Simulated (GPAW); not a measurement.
# Work function of Si/Ag(110) at several levels

Wanted: work functions and dipole of Si/Ag(110), with the cost of each level.

Main program and level: GPAW 26.7.0; GPAW, PAW setups; slab in vacuum, relaxation, in the first sound run; inputs show where later runs differ.

### Step 1. Set-up

The cell holds 6 atoms: 5 Ag and 1 Si. Its edges and angles: a = 4.090 Å, b = 2.892 Å, c = 21.529 Å, α = 90.0°, β = 90.0°, γ = 90.0°. Vacuum lies along c.

### Step 2. Relaxation

The atoms are relaxed first, since the surface dipole, and with it the work function, follows the positions of the outer layers. The lowest 3 atoms are held at bulk positions and keep their forces.

The input, run.py:

```python
import json
import numpy as np
from ase import Atoms
from ase.constraints import FixAtoms
from ase.optimize import BFGS
from gpaw import GPAW, PW

slab = Atoms(
    ['Ag', 'Ag', 'Ag', 'Ag', 'Ag', 'Si'],
    positions=[
        [0.00000, 0.00000, 7.00000],
        [2.04500, 1.44603, 8.44603],
        [0.00000, 0.00000, 9.89207],
        [2.04500, 1.44603, 11.33810],
        [0.00000, 0.00000, 12.78413],
        [2.04500, 0.00000, 14.52864]],
    cell=[[4.09, 0.0, 0.0], [0.0, 2.89207, 0.0], [0.0, 0.0, 21.52864]],
    pbc=[True, True, False])

slab.calc = GPAW(mode=PW(400), xc='PBE', kpts={'size': (8, 11, 1), 'gamma': True},
                 occupations={'name': 'fermi-dirac', 'width': 0.1}, nbands='200%',
                 convergence={'density': 1e-05}, maxiter=200,
                 poissonsolver={'dipolelayer': 'xy'},
                 symmetry={'tolerance': 1e-3, 'extra_ids': [1, 1, 1, 0, 0, 0]}, txt='slab.txt')
result = {}
slab.set_constraint(FixAtoms([0, 1, 2]))
path = []
opt = BFGS(slab, maxstep=0.2)
opt.attach(lambda: path.append((slab.get_potential_energy(), slab.positions.tolist(), slab.get_forces().tolist())))
result['relaxed'] = bool(opt.run(fmax=0.03, steps=40))
result['path'] = path
energy = slab.get_potential_energy()
fermi = slab.calc.get_fermi_level()
v = slab.calc.get_electrostatic_potential().mean((0, 1)) - fermi
n = slab.calc.get_pseudo_density().mean((0, 1))
L = slab.cell[2, 2]
z = np.arange(len(v)) * L / len(v)
low, high = slab.positions[:, 2].min(), slab.positions[:, 2].max()
below, above = np.interp([low - 4.8, high + 4.8], z, v)
slopes = [np.interp(x, z, np.gradient(v, z)) for x in (low - 4.8, high + 4.8)]
eps = np.array([[slab.calc.get_eigenvalues(k, s) for k in range(len(slab.calc.get_ibz_k_points()))]
                for s in range(slab.calc.get_number_of_spins())]) - fermi
top, bottom = eps[eps < 0].max(), eps[eps > 0].min()
dipole = slab.get_dipole_moment()[2]
print(f'energy {energy:.4f} eV, Fermi level {fermi:.4f} eV, dipole {dipole:.5f} e A')
print(f'potential 4.8 A off the faces, from the Fermi level: lower {below:.4f} eV, upper {above:.4f} eV')
print(f'slope of the potential there: lower {slopes[0]:.5f}, upper {slopes[1]:.5f} eV/A')
print(f'nearest levels on the mesh: {top:.4f} and {bottom:.4f} eV')
print('magnetic moment', round(slab.get_magnetic_moment(), 3))
result.update(energy=energy, fermi=fermi, dipole=dipole, below=below, above=above, slopes=slopes, edges=[top, bottom],
              z=z.tolist(), v=v.tolist(), n=n.tolist(), positions=slab.positions.tolist(),
              forces=slab.get_forces(apply_constraint=False).tolist(), moments=slab.get_magnetic_moments().tolist())
json.dump(result, open('result.json', 'w'))
```

On the command line:

```
> OMP_NUM_THREADS=1 OPENBLAS_NUM_THREADS=1 python run.py
```

The program printed:

```text
Step          Energy          fmax
BFGS:    0      -17.327850        0.829934
BFGS:    1      -17.348063        0.798204
BFGS:    2      -17.484772        0.420428
BFGS:    3      -17.493942        0.193740
BFGS:    4      -17.495236        0.177697
BFGS:    5      -17.498083        0.185640
BFGS:    6      -17.501037        0.170322
BFGS:    7      -17.503199        0.090809
BFGS:    8      -17.503660        0.061190
BFGS:    9      -17.503818        0.055240
BFGS:   10      -17.504051        0.068300
BFGS:   11      -17.504595        0.083414
BFGS:   12      -17.505407        0.082433
BFGS:   13      -17.506197        0.053323
BFGS:   14      -17.506569        0.014917
energy -17.4755 eV, Fermi level 0.6776 eV, dipole -0.03648 e A
potential 4.8 A off the faces, from the Fermi level: lower 4.0857 eV, upper 4.6430 eV
slope of the potential there: lower -0.00043, upper 0.00031 eV/A
nearest levels on the mesh: -0.0117 and 0.0064 eV
magnetic moment 0.0
```

Elapsed: 63 min, on 1 thread of Arm Neoverse V1, shared host; peak memory 0.42 GiB.

The steps of the relaxation:

| step | energy less that of the first step (eV) | largest force (eV/Å) |
| --- | --- | --- |
| 1 | 0.0000 | 0.8299 |
| 2 | -0.0206 | 0.7982 |
| 3 | -0.1614 | 0.4204 |
| 4 | -0.1703 | 0.1937 |
| 5 | -0.1717 | 0.1777 |
| 6 | -0.1747 | 0.1856 |
| 7 | -0.1777 | 0.1703 |
| 8 | -0.1800 | 0.0908 |
| 9 | -0.1804 | 0.0612 |
| 10 | -0.1806 | 0.0552 |
| 11 | -0.1808 | 0.0683 |
| 12 | -0.1813 | 0.0834 |
| 13 | -0.1821 | 0.0824 |
| 14 | -0.1828 | 0.0533 |
| 15 | -0.1832 | 0.0149 |

The atoms that moved most (Å):

| atom | dx | dy | dz | length |
| --- | --- | --- | --- | --- |
| Si6 | 0.000 | 0.000 | -0.265 | 0.265 |
| Ag4 | 0.000 | 0.000 | 0.086 | 0.086 |
| Ag5 | 0.000 | 0.000 | 0.083 | 0.083 |

The relaxed structure:

```xyz
6
Lattice="4.0900 0.0000 0.0000 0.0000 2.8921 0.0000 0.0000 0.0000 21.5286" Properties=species:S:1:pos:R:3
Ag    0.0000    0.0000    7.0000
Ag    2.0450    1.4460    8.4460
Ag    0.0000    0.0000    9.8921
Ag    2.0450    1.4460   11.4239
Ag    0.0000    0.0000   12.8672
Si    2.0450    0.0000   14.2640
```

Numbers from this step:

```yaml
dipole_along_the_normal: -0.03648 e·Å
levels_nearest_the_fermi_level_on_the_mesh: -0.01168, 0.006395 eV from the Fermi level
upper_work_function: 4.643 eV
lower_work_function: 4.086 eV
```

The electrostatic potential energy of an electron (without an applied field's), less the Fermi level, planar mean oscillates, so the rows of the table below give means over windows of 1.45 Å about each position, cut where the curve ends. Its maxima inside the range that stand out by 2 % of the span (Å: eV): 7.8: -4.58, 9.1: -4.76, 10.7: -3.68, 12.2: -4.94, 13.6: -5.14. Its minima: 7.0: -11.4, 8.4: -11.8, 9.9: -11.8, 11.4: -11.9, 12.9: -12.2, 14.2: -9.72.

Electrostatic potential energy of an electron (without an applied field's), less the Fermi level, planar mean against z; means over each step:

| z (Å) | electrostatic potential energy of an electron (without an applied field's), less the Fermi level, planar mean (eV) |
| --- | --- |
| 0.72 | 4.12 |
| 2.17 | 4.09 |
| 3.62 | 4.08 |
| 5.07 | 3.76 |
| 6.52 | -4.56 |
| 7.97 | -8.14 |
| 9.42 | -8.21 |
| 10.87 | -7.51 |
| 12.32 | -8.48 |
| 13.77 | -7.67 |
| 15.22 | 0.738 |
| 16.67 | 4.55 |
| 18.12 | 4.64 |
| 19.57 | 4.64 |
| 21.02 | 4.62 |

The pseudo valence density, planar mean oscillates, so the rows of the table below give means over windows of 1.51 Å about each position, cut where the curve ends. Its maxima inside the range that stand out by 2 % of the span (Å: e/Å³): 7.1: 1.53, 8.4: 1.61, 9.9: 1.63, 11.4: 1.62, 12.9: 1.61. Its minima: 7.8: 0.493, 9.3: 0.512, 10.8: 0.455, 12.1: 0.516.

Pseudo valence density, planar mean against z; means over each step:

z (Å), pseudo valence density, planar mean (e/Å³) and a bar:
```
     2.27       0.00 
     3.78       0.00 
     5.29       0.02 #
     6.80       0.86 ###########################
     8.31       0.98 ##############################
     9.82       0.96 ##############################
    11.33       0.96 #############################
    12.84       0.96 ##############################
    14.35       0.20 ######
    15.86       0.03 #
    17.37       0.00 
    18.88       0.00
```

The relaxation lowered the energy of the cell by 0.183 eV (energies extrapolated to zero smearing; the optimiser's log prints free energies). The largest force left on a free atom is 0.015 eV/Å.

### Step 3. The slab's potential

With the geometry fixed, the planar mean of the potential gives the vacuum level on each side.

This step: GPAW, PAW setups; slab in vacuum (GPAW 26.7.0).

Changes to run.py since step 2:

```diff
@@ -3,4 +3,2 @@
 from ase import Atoms
-from ase.constraints import FixAtoms
-from ase.optimize import BFGS
 from gpaw import GPAW, PW
@@ -13,5 +11,5 @@
         [0.00000, 0.00000, 9.89207],
-        [2.04500, 1.44603, 11.33810],
-        [0.00000, 0.00000, 12.78413],
-        [2.04500, 0.00000, 14.52864]],
+        [2.04500, 1.44603, 11.42385],
+        [-0.00000, -0.00000, 12.86718],
+        [2.04500, -0.00000, 14.26405]],
     cell=[[4.09, 0.0, 0.0], [0.0, 2.89207, 0.0], [0.0, 0.0, 21.52864]],
@@ -23,10 +21,4 @@
                  poissonsolver={'dipolelayer': 'xy'},
-                 symmetry={'tolerance': 1e-3, 'extra_ids': [1, 1, 1, 0, 0, 0]}, txt='slab.txt')
+                 symmetry={'tolerance': 1e-3}, txt='slab.txt')
 result = {}
-slab.set_constraint(FixAtoms([0, 1, 2]))
-path = []
-opt = BFGS(slab, maxstep=0.2)
-opt.attach(lambda: path.append((slab.get_potential_energy(), slab.positions.tolist(), slab.get_forces().tolist())))
-result['relaxed'] = bool(opt.run(fmax=0.03, steps=40))
-result['path'] = path
 energy = slab.get_potential_energy()
```

The program printed:

```text
energy -17.4755 eV, Fermi level 0.6777 eV, dipole -0.03642 e A
potential 4.8 A off the faces, from the Fermi level: lower 4.0854 eV, upper 4.6428 eV
slope of the potential there: lower -0.00043, upper 0.00032 eV/A
nearest levels on the mesh: -0.0117 and 0.0064 eV
magnetic moment 0.0
```

It took 6.7 min on 1 thread; peak memory 0.41 GiB.

Numbers from this step:

```
dipole along the normal                    : -0.03642 e·Å
levels nearest the Fermi level on the mesh : -0.01169, 0.006395 eV from the Fermi level
lower work function                        : 4.085 eV
```

The electrostatic potential energy of an electron (without an applied field's), less the Fermi level, planar mean oscillates, so the rows of the table below give means over windows of 1.45 Å about each position, cut where the curve ends. Its maxima inside the range that stand out by 2 % of the span (Å: eV): 7.8: -4.58, 9.1: -4.76, 10.7: -3.68, 12.2: -4.94, 13.6: -5.14. Its minima: 7.0: -11.4, 8.4: -11.8, 9.9: -11.8, 11.4: -11.9, 12.9: -12.2, 14.2: -9.72.

The electrostatic potential energy of an electron (without an applied field's), less the Fermi level, planar mean by z; means over each step:

(Unchanged from step 2.)

Table of pseudo valence density, planar mean by z:

| z (Å) | pseudo valence density, planar mean (e/Å³) |
| --- | --- |
| 0.00 | 0 |
| 0.65 | 0 |
| 1.08 | 0 |
| 1.72 | 2.0e-6 |
| 2.37 | 7.6e-6 |
| 2.80 | 2.2e-5 |
| 3.44 | 1.1e-4 |
| 4.09 | 5.6e-4 |
| 4.52 | 0.00163 |
| 5.17 | 0.00853 |
| 5.81 | 0.0523 |
| 6.24 | 0.218 |
| 6.89 | 1.50 |
| 7.54 | 0.599 |
| 7.97 | 0.680 |
| 8.61 | 1.43 |
| 9.26 | 0.512 |
| 9.69 | 1.34 |
| 10.33 | 0.727 |
| 10.98 | 0.722 |
| 11.63 | 1.34 |
| 12.06 | 0.516 |
| 12.70 | 1.43 |
| 13.35 | 0.662 |
| 13.78 | 0.292 |
| 14.42 | 0.169 |
| 15.07 | 0.113 |
| 15.50 | 0.0470 |
| 16.15 | 0.00891 |
| 16.79 | 0.00154 |
| 17.22 | 4.8e-4 |
| 17.87 | 8.1e-5 |
| 18.51 | 1.5e-5 |
| 18.95 | 5.1e-6 |
| 19.59 | 0 |
| 20.24 | 0 |
| 20.67 | 0 |
| 21.31 | 0 |

Force by atom:

| atom | x (eV/Å) | y (eV/Å) | z (eV/Å) | size |
| --- | --- | --- | --- | --- |
| Ag1 | 0.000 | 0.000 | 0.072 | 0.072 |
| Ag2 | 0.000 | 0.000 | -0.204 | 0.204 |
| Ag3 | 0.000 | 0.000 | 0.119 | 0.119 |
| Ag4 | 0.000 | 0.000 | 0.008 | 0.008 |
| Ag5 | 0.000 | 0.000 | 0.015 | 0.015 |
| Si6 | 0.000 | 0.000 | -0.011 | 0.011 |

The potential is flat to 4.3e-4 eV/Å where it is read, so the vacuum is wide enough.

### Step 4. Self-consistent run: xc = "revPBE"

The same geometry under revPBE, to see how far the functional moves the levels against the vacuum.

Changes to run.py since step 3:

```diff
@@ -17,3 +17,3 @@
 
-slab.calc = GPAW(mode=PW(400), xc='PBE', kpts={'size': (8, 11, 1), 'gamma': True},
+slab.calc = GPAW(mode=PW(400), xc='revPBE', kpts={'size': (8, 11, 1), 'gamma': True},
                  occupations={'name': 'fermi-dirac', 'width': 0.1}, nbands='200%',
```

The program printed:

```text
energy -15.2389 eV, Fermi level 0.7885 eV, dipole -0.04362 e A
potential 4.8 A off the faces, from the Fermi level: lower 3.9095 eV, upper 4.5771 eV
slope of the potential there: lower -0.00050, upper 0.00033 eV/A
nearest levels on the mesh: -0.0107 and 0.0022 eV
magnetic moment 0.0
```

Wall time 6.3 min (1 thread); peak memory 0.41 GiB.

Numbers from this step:

| Quantity | Value |
| --- | --- |
| dipole along the normal | -0.04362 e·Å |
| levels nearest the Fermi level on the mesh | -0.01074, 0.002204 eV from the Fermi level |
| upper work function | 4.577 eV |
| lower work function | 3.909 eV |

The electrostatic potential energy of an electron (without an applied field's), less the Fermi level, planar mean oscillates, so the rows of the table below give means over windows of 1.45 Å about each position, cut where the curve ends. Its maxima inside the range that stand out by 2 % of the span (Å: eV): 7.8: -4.70, 9.1: -4.88, 10.7: -3.79, 12.2: -5.04, 13.6: -5.23. Its minima: 7.0: -11.5, 8.4: -11.9, 9.9: -11.9, 11.4: -12.0, 12.9: -12.3, 14.2: -9.80.

Electrostatic potential energy of an electron (without an applied field's), less the Fermi level, planar mean against z; means over each step:

| z (Å) | electrostatic potential energy of an electron (without an applied field's), less the Fermi level, planar mean (eV) |
| --- | --- |
| 0.72 | 3.95 |
| 2.17 | 3.91 |
| 3.62 | 3.90 |
| 5.07 | 3.59 |
| 6.52 | -4.69 |
| 7.97 | -8.26 |
| 9.42 | -8.32 |
| 10.87 | -7.61 |
| 12.32 | -8.58 |
| 13.77 | -7.75 |
| 15.22 | 0.680 |
| 16.67 | 4.48 |
| 18.12 | 4.58 |
| 19.57 | 4.58 |
| 21.02 | 4.55 |

Pseudo valence density, planar mean against z:

z (Å), pseudo valence density, planar mean (e/Å³) and a bar from the least value:
```
     0.00       0.00 
     0.65       0.00 
     1.08       0.00 
     1.72       0.00 
     2.37       0.00 
     2.80       0.00 
     3.44       0.00 
     4.09       0.00 
     4.52       0.00 
     5.17       0.01 
     5.81       0.05 #
     6.24       0.22 ####
     6.89       1.50 ##############################
     7.54       0.60 ############
     7.97       0.68 ##############
     8.61       1.43 #############################
     9.26       0.51 ##########
     9.69       1.34 ###########################
    10.33       0.73 ###############
    10.98       0.72 ##############
    11.63       1.34 ###########################
    12.06       0.52 ##########
    12.70       1.43 #############################
    13.35       0.66 #############
    13.78       0.29 ######
    14.42       0.17 ###
    15.07       0.11 ##
    15.50       0.05 #
    16.15       0.01 
    16.79       0.00 
    17.22       0.00 
    17.87       0.00 
    18.51       0.00 
    18.95       0.00 
    19.59       0.00 
    20.24       0.00 
    20.67       0.00 
    21.31       0.00
```

Force by atom:

| atom | x (eV/Å) | y (eV/Å) | z (eV/Å) | size |
| --- | --- | --- | --- | --- |
| Ag1 | 0.000 | 0.000 | -0.117 | 0.117 |
| Ag2 | 0.000 | 0.000 | -0.232 | 0.232 |
| Ag3 | 0.000 | 0.000 | 0.132 | 0.132 |
| Ag4 | 0.000 | 0.000 | 0.031 | 0.031 |
| Ag5 | 0.000 | 0.000 | 0.069 | 0.069 |
| Si6 | 0.000 | 0.000 | 0.117 | 0.117 |

The upper face's work function is 4.577 eV, against 4.643 eV in the first plane-wave PBE run at this geometry.

### Step 5. Self-consistent run: xc = "vdW-DF2"

The same geometry under vdW-DF2, to see how far the functional moves the levels against the vacuum (the van der Waals functionals take revPBE setups).

Changes to run.py since step 4:

```diff
@@ -17,3 +17,3 @@
 
-slab.calc = GPAW(mode=PW(400), xc='revPBE', kpts={'size': (8, 11, 1), 'gamma': True},
+slab.calc = GPAW(mode=PW(400), xc='vdW-DF2', kpts={'size': (8, 11, 1), 'gamma': True},
                  occupations={'name': 'fermi-dirac', 'width': 0.1}, nbands='200%',
```

The program printed:

```text
energy -503.5611 eV, Fermi level 0.5932 eV, dipole -0.02131 e A
potential 4.8 A off the faces, from the Fermi level: lower 4.5077 eV, upper 4.8341 eV
slope of the potential there: lower -0.00085, upper 0.00066 eV/A
nearest levels on the mesh: -0.0134 and 0.0367 eV
magnetic moment 0.0
```

Run time: 5.9 min. Hardware: 1 thread; peak memory 0.56 GiB.

Numbers from this step:

| Quantity | Value |
| --- | --- |
| dipole along the normal | -0.02131 e·Å |
| levels nearest the Fermi level on the mesh | -0.01340, 0.03669 eV from the Fermi level |
| upper work function | 4.834 eV |
| lower work function | 4.508 eV |

The electrostatic potential energy of an electron (without an applied field's), less the Fermi level, planar mean oscillates, so the rows of the table below give means over windows of 1.45 Å about each position, cut where the curve ends. Its maxima inside the range that stand out by 2 % of the span (Å: eV): 7.8: -4.81, 9.1: -5.03, 10.7: -3.97, 12.2: -5.20, 13.6: -5.29. Its minima: 7.0: -11.5, 8.4: -12.1, 9.9: -12.1, 11.4: -12.2, 12.9: -12.4, 14.2: -9.76.

The electrostatic potential energy of an electron (without an applied field's), less the Fermi level, planar mean by z; means over each step:

| z (Å) | electrostatic potential energy of an electron (without an applied field's), less the Fermi level, planar mean (eV) |
| --- | --- |
| 0.72 | 4.53 |
| 2.17 | 4.51 |
| 3.62 | 4.50 |
| 5.07 | 4.12 |
| 6.52 | -4.51 |
| 7.97 | -8.38 |
| 9.42 | -8.49 |
| 10.87 | -7.79 |
| 12.32 | -8.73 |
| 13.77 | -7.78 |
| 15.22 | 0.779 |
| 16.67 | 4.72 |
| 18.12 | 4.83 |
| 19.57 | 4.83 |
| 21.02 | 4.82 |

The upper face's work function is 4.834 eV, against 4.643 eV in the first plane-wave PBE run at this geometry.

### Step 6. Self-consistent run: xc = "LDA"

The same geometry under LDA, to see how far the functional moves the levels against the vacuum.

Changes to run.py since step 5:

```diff
@@ -17,3 +17,3 @@
 
-slab.calc = GPAW(mode=PW(400), xc='vdW-DF2', kpts={'size': (8, 11, 1), 'gamma': True},
+slab.calc = GPAW(mode=PW(400), xc='LDA', kpts={'size': (8, 11, 1), 'gamma': True},
                  occupations={'name': 'fermi-dirac', 'width': 0.1}, nbands='200%',
```

The program printed:

```text
energy -22.7146 eV, Fermi level 0.3521 eV, dipole -0.02011 e A
potential 4.8 A off the faces, from the Fermi level: lower 4.5000 eV, upper 4.8078 eV
slope of the potential there: lower -0.00033, upper 0.00030 eV/A
nearest levels on the mesh: -0.0038 and 0.0106 eV
magnetic moment 0.0
```

Wall time 8.4 min (1 thread); peak memory 0.42 GiB.

Numbers from this step:

* dipole along the normal: -0.02011 e·Å
* levels nearest the Fermi level on the mesh: -0.003814, 0.01057 eV from the Fermi level
* upper work function: 4.808 eV
* lower work function: 4.500 eV

The electrostatic potential energy of an electron (without an applied field's), less the Fermi level, planar mean oscillates, so the rows of the table below give means over windows of 1.45 Å about each position, cut where the curve ends. Its maxima inside the range that stand out by 2 % of the span (Å: eV): 7.8: -4.12, 9.1: -4.30, 10.7: -3.22, 12.2: -4.51, 13.6: -4.84. Its minima: 7.0: -11.0, 8.4: -11.4, 9.9: -11.4, 11.4: -11.5, 12.9: -11.9, 14.2: -9.45.

The electrostatic potential energy of an electron (without an applied field's), less the Fermi level, planar mean by z; means over each step:

z (Å), electrostatic potential energy of an electron (without an applied field's), less the Fermi level, planar mean (eV) and a bar from the least value:
```
     0.72        4.5 #############################
     2.17        4.5 #############################
     3.62        4.5 #############################
     5.07        4.2 #############################
     6.52       -4.1 #########
     7.97       -7.7 #
     9.42       -7.8 #
    10.87       -7.1 ##
    12.32       -8.1 
    13.77       -7.4 ##
    15.22        0.9 #####################
    16.67        4.7 ##############################
    18.12        4.8 ##############################
    19.57        4.8 ##############################
    21.02        4.8 ##############################
```

The upper face's work function is 4.808 eV, against 4.643 eV in the first plane-wave PBE run at this geometry.

### Step 7. Self-consistent run: xc = "RPBE"

The same geometry under RPBE, to see how far the functional moves the levels against the vacuum.

Changes to run.py since step 6:

```diff
@@ -17,3 +17,3 @@
 
-slab.calc = GPAW(mode=PW(400), xc='LDA', kpts={'size': (8, 11, 1), 'gamma': True},
+slab.calc = GPAW(mode=PW(400), xc='RPBE', kpts={'size': (8, 11, 1), 'gamma': True},
                  occupations={'name': 'fermi-dirac', 'width': 0.1}, nbands='200%',
```

The program printed:

```text
energy -14.7529 eV, Fermi level 0.8115 eV, dipole -0.04526 e A
potential 4.8 A off the faces, from the Fermi level: lower 3.8868 eV, upper 4.5796 eV
slope of the potential there: lower -0.00053, upper 0.00034 eV/A
nearest levels on the mesh: -0.0098 and 0.0011 eV
magnetic moment 0.0
```

Wall time 6.2 min (1 thread); peak memory 0.41 GiB.

This step gave:

- dipole along the normal: -0.04526 e·Å
- levels nearest the Fermi level on the mesh: -0.009843, 0.001059 eV from the Fermi level
- upper work function: 4.580 eV
- lower work function: 3.887 eV

The upper face's work function is 4.580 eV, against 4.643 eV in the first plane-wave PBE run at this geometry.

(Continued in part 2 of 2.)

[Logs are printed without paths, hosts, clocks, repeated set-up lines and the standing remarks that a program may print on its own settings, such as how far it seeks lower states.]

[Hosts, paths, dates, database ids (printed as entryN), source tags and the programs' standing remarks are cut or masked in the printed files.]
